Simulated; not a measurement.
Some values are withheld and marked by numbers in brackets.

**Stack of Ga2O2 under honeycomb AsN, upper layer turned by 180° in a perpendicular field**

The cell holds 6 atoms: 2 O, 2 Ga, 1 N and 1 As. Cell: a = 3.030 Å, b = 3.030 Å, c = 25.570 Å, α = 90.0°, β = 90.0°, γ = 120.0°. Regions: layer 1: Ga2O2, 4 atoms (2 O and 2 Ga); layer 2: honeycomb AsN, 2 atoms (1 N and 1 As). Vacuum lies along c.

```xyz
6
Lattice="3.0298 0.0000 0.0000 -1.5149 2.6239 0.0000 0.0000 0.0000 25.5696" Properties=species:S:1:pos:R:3
O     0.0000    1.7493    9.0000
Ga    0.0000    0.0000    9.7640
Ga    0.0000    0.0000   12.2455
O     0.0000    1.7493   13.0052
N     1.5149    0.8746   15.6434
As    0.0000    0.0000   16.5696
```

| Quantity | Value |
| --- | --- |
| method | plane-wave DFT, PBE-D4, built-in PAW (and 1 further level or step) |
| program | unnamed code |
| settings of one run | cutoff 420 eV, 18×18×1 k-mesh, smearing width 0.02585 eV, 2 layers, stack of Ga2O2 under honeycomb AsN, upper layer turned by 180°, PAW set soft 2 |
| cost | 9 runs, 7.1 min in all on 2 threads of Arm Neoverse V1, shared host (the runs of this entry) |
| notes | The program’s warnings: xc potential rough in thin density. Semilocal functionals give gaps that are too small, and excitons are not included. Spin-orbit coupling is left out. |
| gap without field | 1.50 eV |
| ionisation energy, upper face | 5.28 eV |
| electron affinity, upper face | 3.78 eV |
| step between the vacuum levels | [1] |
| equivalent conductor thickness, atoms held | 8.17 Å |

Q: Give the missing entries.

[1] step between the vacuum levels (Ga2O2 under honeycomb AsN, AA'): -1.84 eV. The two faces differ: the vacuum level above lies 1.84 eV lower than the one below.

[Logs are printed without paths, hosts, clocks, repeated set-up lines and the standing remarks that a program may print on its own settings, such as how far it seeks lower states.]

[Hosts, paths, dates, database ids (printed as entryN), source tags and the programs' standing remarks are cut or masked in the printed files.]

[Maps of the electrostatic potential energy from the program leave out the sawtooth potential of an applied field or a dipole correction, so their vacuum need not be flat; planar profiles and work functions include it.]
